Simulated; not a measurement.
Computed results, one entry a study.

```
Work function of Sc(0001): what the settings cost and change
1.0
     3.31000    0.00000    0.00000
     1.65500    2.86654    0.00000
     0.00000    0.00000   33.82842
Sc
7
Direct
  0.00000 0.00000 0.26605
  0.66667 0.66667 0.34403
  0.00000 0.00000 0.42202
  0.66667 0.66667 0.50000
  0.00000 0.00000 0.57798
  0.66667 0.66667 0.65597
  0.00000 0.00000 0.73395
# method: plane-wave DFT, PBE, built-in PAW
# program: unnamed code
# settings of one run: metal Sc, face 0001, setting cutoff 200 eV
# cost: 13 runs, 5.2 min in all on 2 threads of Arm Neoverse V2, shared host (the runs of this entry)
# notes: The program’s warnings: cutoff below recommended, vacuum density over bound and xc potential rough in thin density. Against the finest mesh, 21 points along a, the coarser ones are off by +0.27 (2), +0.00 (5) and -0.00 (9) eV. The ladder’s slabs use the tabulated experimental lattice constant (two decimals; a low-temperature value for the alkali metals).
# work function, cutoff 420 eV: 3.647 eV
# work function, cutoff 600 eV: 3.647 eV
# work function, mesh 2x2: 3.920 eV
# work function, Gaussian smearing 0.05 eV: 3.502 eV
```

[Logs are printed without paths, hosts, clocks, repeated set-up lines and the standing remarks that a program may print on its own settings, such as how far it seeks lower states.]

[Hosts, paths, dates, database ids (printed as entryN), source tags and the programs' standing remarks are cut or masked in the printed files.]

[Maps of the electrostatic potential energy from the program leave out the sawtooth potential of an applied field or a dipole correction, so their vacuum need not be flat; planar profiles and work functions include it.]
